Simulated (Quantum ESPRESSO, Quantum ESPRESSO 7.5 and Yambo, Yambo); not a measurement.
# ZrS2 (1T monolayer): G0W0 with and without spin-orbit coupling

Wanted: the effect of spin-orbit coupling on the quasiparticle gap of ZrS2 (1T monolayer).

Calculated with Quantum ESPRESSO 7.5 and Yambo 5.3.0; PBE and many-body steps on it, plane waves.

**1. The starting structure**

The cell holds 3 atoms: 1 Zr and 2 S. Cell: a = 3.686 Å, b = 3.686 Å, c = 16.000 Å, α = 90.0°, β = 90.0°, γ = 120.0°. Vacuum lies along c.

As a file:

```cif
data_structure
_symmetry_space_group_name_H-M 'P 1'
_symmetry_Int_Tables_number 1
_cell_length_a 3.6857
_cell_length_b 3.6857
_cell_length_c 16.0000
_cell_angle_alpha 90.000
_cell_angle_beta 90.000
_cell_angle_gamma 120.000
_cell_volume 188.23
loop_
_atom_site_label
_atom_site_type_symbol
_atom_site_fract_x
_atom_site_fract_y
_atom_site_fract_z
_atom_site_occupancy
Zr1 Zr 0.00000 0.00000 0.50000 1
S2 S 0.33333 0.66667 0.59053 1
S3 S 0.66667 0.33333 0.40947 1
```

The structure was relaxed with PBE. The runs that relaxed it are not among those shown.

**2. Empty states on the mesh, 6×6×1 mesh, 160 bands**

This step: Quantum ESPRESSO 7.5; DFT, PBE, plane waves, norm-conserving pseudopotentials.

The sums over transitions need many empty states on a uniform mesh; this step solves for them.

The input, pw.in:

```
&control
  calculation = 'nscf'
  prefix = 'x'
  outdir = 'o'
  pseudo_dir = 'pseudo'
/
&system
  ibrav = 0
  nat = 3
  ntyp = 2
  ecutwfc = 58.0
  nbnd = 160
  force_symmorphic = .true.
/
&electrons
  conv_thr = 1e-9
  electron_maxstep = 80
  diago_full_acc = .true.
  diago_thr_init = 5e-6
/
ATOMIC_SPECIES
  Zr 91.224 Zr.upf
  S 32.06 S.upf
CELL_PARAMETERS angstrom
  3.6856801387 -0.0000000002 0.0000000000
  -1.8428400692 3.1918926304 0.0000000000
  0.0000000000 0.0000000000 16.0000000000
ATOMIC_POSITIONS crystal
  Zr 0.0000000000 0.0000000000 0.5000000000
  S 0.3333333333 0.6666666667 0.5905314989
  S 0.6666666667 0.3333333333 0.4094685011
K_POINTS automatic
  6 6 1 0 0 0
```

Launch:

```
$ OMP_NUM_THREADS=1 mpirun -n 8 pw.x -nk 4 -in pw.in > pw.out
```

What it wrote:

```text
Program PWSCF v.7.5 starts

     This program is part of the open-source Quantum ESPRESSO suite
     for quantum simulation of materials; please cite
         "P. Giannozzi et al., J. Phys.:Condens. Matter 21 395502 (2009);
         "P. Giannozzi et al., J. Phys.:Condens. Matter 29 465901 (2017);
         "P. Giannozzi et al., J. Chem. Phys. 152 154105 (2020);
     in publications or presentations arising from this work. More details at

     Atomic positions and unit cell read from directory:
     o/x.save/

     Message from routine setup:
[...]
k = 0.0000 0.3849 0.0000 (  9476 PWs)   bands (ev):

[...]
[... 8 further rows ...]
    44.9939  45.1692  45.2461  45.6216  45.7914  45.9625  46.0578  46.4720
    46.6930  46.9200  47.3053  47.3650  47.6320  47.9014  48.0601  48.3286

          k =-0.0000-0.5774 0.0000 (  9422 PWs)   bands (ev):

     [... further k-points ...]

     highest occupied, lowest unoccupied level (ev):    -1.6019   -0.4066

     XML data file, pseudopotentials, collected wavefunctions

=------------------------------------------------------------------------------=
   JOB DONE.
=------------------------------------------------------------------------------=
```

Elapsed: 20 s, on 8 MPI ranks of Arm Neoverse V1, shared host; peak memory 0.94 GiB.

This step gave:

- gap: 1.195 eV
- k of the valence top: 0, 0, 0
- k of the conduction bottom: 0, -0.5, 0
- least direct gap: 1.688 eV
- k points computed: 7
- lowest point of the top converged band, above the valence top: 47.82 eV

On this mesh the gap is 1.195 eV.

The density comes from a self-consistent run that is not shown.

**3. Conversion and set-up**

This step: Yambo 5.3.0; conversion and set-up on PBE, plane waves, norm-conserving pseudopotentials.

The states are converted to the many-body program's format and the q mesh is built.

Launch:

```
$ (cd o/x.save; p2y > p2y.log; mv SAVE ../..); yambo > setup.log
```

What it wrote:

```text
 Yambo, version 5.3.0

 [02] CORE Variables Setup
 =========================

  [02.01] Unit cells
  ==================

  Cell kind             :  HCP
  Atoms in the cell     :  Zr  S
  number of Zr atoms    :  1
  number of S  atoms    :  2

  List of atomic masses
  Mass of Zr    :  91.22400
  Mass of S     :  32.06000

  List of atomic coordinates    : [cc]
  Zr1       :   0.00000   0.00000  15.11781  order 1
  S1       : -0.15927E-09   4.0212       17.855      order 2
  S2       :   3.48246   2.01060  12.38053  order 3

[...]
BZ  Q-points                                      :   36

 K/Q-points units:
 rlu = crystal or reduced units; cc = cartesian coordinates; iku = interal k-units

 Q [1]          [rlu]:  0.000000  0.000000  0.000000
 Q [2]          [rlu]:  0.29960E-16  0.16667       0.0000
 Q [3]          [rlu]:  0.59919E-16  0.33333       0.0000
 Q [4]          [rlu]: -0.89879E-16 -0.50000       0.0000
 Q [5]          [rlu]:  0.166667  0.166667  0.000000
 Q [6]          [rlu]:  0.166667  0.333333  0.000000
 Q [7]          [rlu]:  0.333333  0.333333  0.000000

  [03.01] X indexes
  =================

   [03.01.01] Sigma indexes
   ========================

 [06] Game Over & Game summary
```

**4. Scalar-relativistic**

Now the one-shot GW correction: screening in the RPA, then the self-energy of the levels asked for.

This step: G0W0 on PBE, plane waves, norm-conserving pseudopotentials.

The input, gw1.in:

```
HF_and_locXC
gw0
dyson
ppa
em1d
rim_cut
rim_w
RandQpts= 3000000
RandGvec= 100 RL
CUTGeo= "slab z"
RandGvecW= 9 RL
EXXRLvcs= 58 Ry
VXCRLvcs= 232 Ry
Chimod= "HARTREE"
% BndsRnXp
 1 | 160 |
%
NGsBlkXp= 10.5 Ry
% LongDrXp
 1 | 1 | 0 |
%
% GbndRnge
 1 | 160 |
%
DysSolver= "n"
ExtendOut
PPAPntXp= 27.21138 eV
% QPkrange
 1 | 1 | 11 | 14 |
 4 | 4 | 11 | 14 |
%
```

Launch:

```
$ OMP_NUM_THREADS=1 mpirun -n 8 yambo -F gw1.in -J gw1 -C gw1 > gw1.log
```

What it wrote:

```text
 Yambo, version 5.3.0

 [02] CORE Variables Setup
 =========================

  [... cell, symmetries and grids as in the set-up ...]

  [02.05] Energies & Occupations
  ==============================

  [X] === General ===
  [X] Electronic Temperature                        :  0.000000  0.000000 [eV K]
  [X] Bosonic    Temperature                        :  0.000000  0.000000 [eV K]
  [X] Finite Temperature mode                       : no
  [X] El. density                                   :  0.12750E+24 [cm-3]
  [X] Fermi Level                                   : -1.601919 [eV]

  [X] === Gaps and Widths ===
  [X] Conduction Band Min                           :  1.195352 [eV]
  [X] Valence Band Max                              :  0.000000 [eV]
  [X] Filled Bands                                  :  12
  [X] Empty Bands                                   :   13  160
  [X] Direct Gap                                    :  1.687925 [eV]
  [X] Direct Gap localized at k                     :  1
  [X] Indirect Gap                                  :  1.195352 [eV]
  [X] Indirect Gap between kpts                     :   1   4
  [X] Last valence band width                       :  1.513109 [eV]
  [X] 1st conduction band width                     :  1.188339 [eV]

 [03] Transferred momenta grid and indexing
 ==========================================

 IBZ Q-points                                      :   7
 BZ  Q-points                                      :   36

 K/Q-points units:
 rlu = crystal or reduced units; cc = cartesian coordinates; iku = interal k-units

 Q [1]          [rlu]:  0.000000  0.000000  0.000000
 Q [2]          [rlu]:  0.29960E-16  0.16667       0.0000
 Q [3]          [rlu]:  0.59919E-16  0.33333       0.0000
 Q [4]          [rlu]: -0.89879E-16 -0.50000       0.0000
 Q [5]          [rlu]:  0.166667  0.166667  0.000000
 Q [6]          [rlu]:  0.166667  0.333333  0.000000
 Q [7]          [rlu]:  0.333333  0.333333  0.000000

 [04] Coloumb potential Random Integration (RIM)
 ===============================================

 Performing RIM of v_slab

  [04.01] RIM initialization
  ==========================

  * Diagonal components only detected *

  8 x (sBL volume)        :  0.043395 [a.u.]
  sBZ random points       :  3000000
  Points outside the sBZ  :  24000829
  RL volume               :  0.195280 [a.u.]
  Integrated volume       :  0.195273 [a.u.]

  [04.02] RIM integrals
  =====================

  Gamma point sphere radius             :  0.040765 [a.u.]
  Points outside the sphere             :  2398884
  [Int_sBZ(q=0) 1/q^2]*(Vol_sBZ)^(-1/3) =:  7.554583
                                 should be <:  7.795600

  Summary of Coulomb integrals for non-metallic bands |Q|[au] RIM/Bare

  Q [1] 0.100000E-4 0.969083 * Q [2] 0.173613 1.030105
  Q [5] 0.300706 1.033098 * Q [3] 0.347225 1.028625
  Q [6] 0.459336 1.018968 * Q [4] 0.520838 1.015230
  Q [7] 0.601412 1.011521
  Non-periodic chartesian directions : none
  Optical renormalization            :  30.23562 [au]
  Polarizability dimension           : length

 [05] Coloumb potential CutOffslab
 =================================

 Cut directionsZ
 Slab Cutoff:Z
 Symmetry test passed : yes

 [06] Dipoles
 ============

  [06.01] Setup: observables and procedures
  =========================================

  [WARNING] [x,Vnl] slows the Dipoles computation. To neglect it rename the ns.kb_pp file

 [07] Dynamic Dielectric Matrix (PPA)
 ====================================

 [SLK-Inversion]  Pools        :  2
 [SLK-Inversion]  BLACS grid   :  2  2

 [WR./gw1//ndb.pp]---------------------------------------------------------------
  Brillouin Zone Q/K grids (IBZ/BZ)                :    7   36    7   36
  RL vectors                                       :  11833 [WF]
  Coulomb cutoff potential                         : slab z
  Electronic Temperature                           :  0.000000 [K]
  Bosonic    Temperature                           :  0.000000 [K]
[...]
RL vectors in the sum                            :  11833
  [r,Vnl] included                                 : yes
  Field direction                                  :  0.707107E-5  0.707107E-5   0.00000
  BZ energy Double Grid                            : no
  BZ energy DbGd points                            : 0
  BZ Q point size factor                           : -1.000000
  X Optical Averaged directions                    : none

 [08] Local Exchange-Correlation + Non-Local Fock
 ================================================

 [VXC] Plane waves :   75723
 [EXS] Plane waves :   9583

 QP @ state[ 1 ] K range:  1  1
 QP @ state[ 1 ] b range:  11  14
 QP @ state[ 2 ] K range:   4   4
 QP @ state[ 2 ] b range:  11  14

 [xc] Functional : Perdew, Burke & Ernzerhof(X)+Perdew, Burke & Ernzerhof(C)
 [xc] LIBXC used to calculate xc functional
  PP Number of Atomic Species                      :  2
  NLCC RL compoments                               :   75723
  PP Number of Atomic Species                      :  2
  NLCC RL compoments                               :   75723

 [xc] E_xc :  -10.43690 [Ha]
      E_xc :  -20.87379 [Ry]

  Local XC kind (lXC) : Perdew, Burke & Ernzerhof(X)+Perdew, Burke & Ernzerhof(C)
  Non-Local XC kind (nlXC) : Hartree-Fock

  Corrections @ K [1] :  [eV]
 <11|nlXC|11> = -15.89580 -0.81353E-18 <11|lXC|11> = -13.53777 -0.18882E-15
 <12|nlXC|12> = -15.89580 -0.13896E-16 <12|lXC|12> = -13.53777  0.56645E-15
 <13|nlXC|13> = -8.594983  0.11455E-17 <13|lXC|13> = -13.98420 -0.47204E-16
 <14|nlXC|14> = -8.594978  0.22035E-17 <14|lXC|14> = -13.98419  0.18882E-15

  Corrections @ K [4] :  [eV]
 <11|nlXC|11> = -15.70528 -0.36680E-19 <11|lXC|11> = -12.61257 -0.94408E-16
 <12|nlXC|12> = -16.08817 -0.49670E-17 <12|lXC|12> = -13.17480  0.14161E-15
 <13|nlXC|13> = -8.417990  0.13780E-17 <13|lXC|13> = -12.97713  0.11801E-15
 <14|nlXC|14> = -8.697446  0.83956E-18 <14|lXC|14> = -15.31656  0.18882E-15

 [09] Dyson equation: Newton solver
 ==================================

  [09.01] RIM-W interpolation
  ===========================

  [WARNING] RIM-W works only for 2D semiconductors with slab cutoff
  Found compatible q grid: 2D
  q_min[ 1 ]:  0.16667      0.12822E-11   0.0000     [rlu]
   0.166667  0.083333  0.000000 [iku]
  q_min[ 2 ]:  0.29960E-16  0.16667       0.0000     [rlu]
   0.10443E-10  0.16667       0.0000     [iku]
  G-vectors :   9
  G-vectors loaded:   63
  Number of interpolated frequencies:  2

  Evaluating coefficients q = 0
  Evaluating coefficients q = 0

  [09.02] RIM-W integrals
  =======================

  8 x (sBL volume)        :  0.043395 [a.u.]
  sBZ random points       :  3000000
  Points outside the sBZ  :  24000829
  RL volume               :  0.195280 [a.u.]
  Integrated volume       :  0.195273 [a.u.]

  [09.03] RIM integrals
  =====================

  Comparison between head Wc = W - v averages: < Wc > [au] RIM-W/RIM

   < -Wc [Q = 1] > 0.331268E-1 0.419104E-4 * < -Wc [Q = 2] > 0.004784 0.004601
   < -Wc [Q = 3] > 0.863632E-3 0.846510E-3 * < -Wc [Q = 4] > 0.296201E-3 0.293190E-3
   < -Wc [Q = 5] > 0.001255 0.001225 * < -Wc [Q = 6] > 0.415542E-3 0.410729E-3
   < -Wc [Q = 7] > 0.200209E-3 0.198800E-3

  Comparison between head Wc = W - v averages: < Wc > [au] RIM-W/RIM

   < -Wc [G = 1,G`=0] > 0.331268E-1 0.419104E-4 * < -Wc [G = 2,G`=0] >-0.002141 0.000000
   < -Wc [G = 3,G`=0] >-0.002141 0.000000 * < -Wc [G = 4,G`=0] > 0.496443E-4  0.00000
   < -Wc [G = 5,G`=0] > 0.496631E-4  0.00000 * < -Wc [G = 6,G`=0] > 0.116438E-3  0.00000
   < -Wc [G = 7,G`=0] > 0.116405E-3  0.00000 * < -Wc [G = 8,G`=0] >-0.329482E-4  0.00000
   < -Wc [G = 9,G`=0] >-0.329426E-4  0.00000

 [10] G0W0 (W PPA)
 =================

 [  GW  ] Bands range     :    1  160
 [GW/PPA] G damping       :  0.100000 [eV]

 QP @ state[ 1 ] K range:  1  1
 QP @ state[ 1 ] b range:  11  14
 QP @ state[ 2 ] K range:   4   4
 QP @ state[ 2 ] b range:  11  14

  Sc/G bands                                       :    1  160
  Sc/G damping                                     :  0.100000 ev
  Sc bands terminator                              : no
  Sx RL components                                 :   9583

  QP @ state[ 1 ] K range                          :  1  1
  QP @ state[ 1 ] b range                          :  11  14
  QP @ state[ 2 ] K range                          :   4   4
  QP @ state[ 2 ] b range                          :  11  14
  GF energies kind                                 : Perdew, Burke & Ernzerhof(X)+Perdew, Burke & Ernzerhof(C)
  GF WF`s kind                                     : Perdew, Burke & Ernzerhof(X)+Perdew, Burke & Ernzerhof(C)
  Xs energies kind                                 : Perdew, Burke & Ernzerhof(X)+Perdew, Burke & Ernzerhof(C)
  Xs WF`s kind                                     : Perdew, Burke & Ernzerhof(X)+Perdew, Burke & Ernzerhof(C)

 [14] Game Over & Game summary
```

This step gave:

| Item | Value |
| --- | --- |
| G0W0 gap on the points computed | 2.685 eV |
| starting gap on the mesh | 1.195 eV |
| k of the valence top | 0, 0, 0 |
| k of the conduction bottom | 0, -0.5, 0 |
| least direct G0W0 gap on the computed points | 3.370 eV |
| Z at the valence top | 0.7443 |
| Z at the conduction bottom | 0.7560 |

The gap on the mesh goes from 1.20 eV to 2.68 eV, a correction of +1.49 eV.

**5. Empty states on the mesh, 6×6×1 mesh, 320 bands**

This step: Quantum ESPRESSO 7.5; DFT, PBE with spin-orbit coupling, plane waves, norm-conserving pseudopotentials.

Changes to pw.in since step 2:

```diff
@@ -11,4 +11,6 @@
   ecutwfc = 58.0
-  nbnd = 160
+  nbnd = 320
   force_symmorphic = .true.
+  noncolin = .true.
+  lspinorb = .true.
 /
```

Launch:

```
$ OMP_NUM_THREADS=1 mpirun -n 8 pw.x -nk 4 -in pw.in > pw.out
```

What it wrote:

```text
[banner, memory and clock lines left out]
Program PWSCF v.7.5 starts

     Atomic positions and unit cell read from directory:
     o/x.save/

     Message from routine setup:
     using ibrav=0 with symmetry is DISCOURAGED, use correct ibrav instead

     bravais-lattice index     =            0
     lattice parameter (alat)  =       6.9649  a.u.
     unit-cell volume          =    1270.2304 (a.u.)^3
     number of atoms/cell      =            3
     number of atomic types    =            2
     number of electrons       =        24.00
[...]
[... 28 further rows ...]
[...]
k = 0.0000 0.1925 0.0000 (  9527 PWs)   bands (ev):

[...]
[... 28 further rows ...]
[...]
k = 0.0000 0.3849 0.0000 (  9476 PWs)   bands (ev):

[...]
[... 28 further rows ...]
    46.6936  46.6936  46.9206  46.9206  47.3055  47.3055  47.3652  47.3652
    47.6324  47.6324  47.9022  47.9022  48.0607  48.0607  48.3291  48.3292

          k =-0.0000-0.5774 0.0000 (  9422 PWs)   bands (ev):

     [... further k-points ...]

     highest occupied, lowest unoccupied level (ev):    -1.5579   -0.4045

     XML data file, pseudopotentials, collected wavefunctions
```

It took 2.1 min on 8 MPI ranks; peak memory 2.6 GiB; 17 min of CPU time.

This step gave:

| Quantity | Value |
| --- | --- |
| gap | 1.153 eV |
| k of the valence top | 0, 0, 0 |
| k of the conduction bottom | 0, -0.5, 0 |
| least direct gap | 1.643 eV |
| k points computed | 7 |
| lowest point of the top converged band, above the valence top | 47.77 eV |

On this mesh the gap is 1.153 eV.

The density comes from a self-consistent run that is not shown, made with spin-orbit coupling and fully relativistic files.

[end of part 1 of 2]

[Paths, hosts, dates, memory and timing lines, banners, echoed tables and standing remarks are left out of the program output.]

[Logs are printed without paths, hosts, clocks, repeated set-up lines and the standing remarks that a program may print on its own settings, such as how far it seeks lower states.]

[Runs of the session that timed out or met a known fault of the program may be left out.]

[Hosts, paths, dates, database ids (printed as entryN), source tags and the programs' standing remarks are cut or masked in the printed files.]
